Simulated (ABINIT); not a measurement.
Computed results, one entry a study.

```xyz
5
Lattice="4.871 0.000 0.000 0.000 4.871 0.000 0.000 0.000 4.871" Properties=species:S:1:pos:R:3 pbc="T T T" subject="YBTe3 (Pm-3m): zone-centre phonons" method="DFT LDA, scalar-relativistic, plane waves, JTH PAW pseudopotentials" program="ABINIT 10.8.3" settings_of_one_run="cutoff 24 Ha, 6×6×6 k-mesh, ecutsm 3 Ha, nonlocal form spherical harmonics, fermi-dirac occupations, smearing width 0.01 Ha, q point (0, 0, 0), tolvrs 1.00e-10" notes="The structure was built from a prototype and need not be the compound’s stable phase. Spin-orbit coupling is left out, which can matter for the heavy elements here. In a metal the frequencies hang on the k mesh and the smearing, most of all near Kohn anomalies." space_group_after_relaxation="Pm-3m" volume_per_atom="23.1 Å³" highest_optical_zone_centre_mode_no_lo_to_term="145.8 cm⁻¹" lowest_optical_zone_centre_mode="-70.2 cm⁻¹" imaginary_optical_modes_at_the_zone_centre_no_q_mesh_in_this_session="yes"
Y     0.000    0.000    0.000
B     2.435    2.435    2.435
Te    2.435    2.435    0.000
Te    2.435    0.000    2.435
Te    0.000    2.435    2.435
```

Measured cost of this study's runs, whether or not they are used above (ABINIT, LDA, YBTe3, 5 atoms), on shared hosts:

| run | k-mesh | cutoff | hardware | wall time |
| --- | --- | --- | --- | --- |
| single point | 4×4×4 | 24 Ha | 4 MPI ranks of Intel Xeon at 2.70GHz | 28 s |
| relax cell and atoms | 4×4×4 | 19.2 Ha | 4 MPI ranks of Intel Xeon at 2.70GHz | 85 s |
| relax cell and atoms | 6×6×6 | 24 Ha | 4 MPI ranks of Intel Xeon at 2.70GHz | 3.1 min |
| single point | 6×6×6 | 24 Ha | 4 MPI ranks of Intel Xeon at 2.70GHz | 62 s |
| zone-centre linear response | 6×6×6 | 24 Ha | 4 MPI ranks of Intel Xeon at 2.70GHz | 9.5 min |
| zone-centre analysis | 6×6×6 | 24 Ha | 1 thread of Intel Xeon at 2.70GHz | 0.73 s |

Each time is that of one step. Some steps read the files of earlier runs, which need not all be listed here.

[Host names and launcher messages were left out of these logs when they were recorded.]

[Logs are printed without paths, hosts, clocks, repeated set-up lines and the standing remarks that a program may print on its own settings, such as how far it seeks lower states.]

[Hosts, paths, dates, database ids (printed as entryN), source tags and the programs' standing remarks are cut or masked in the printed files.]
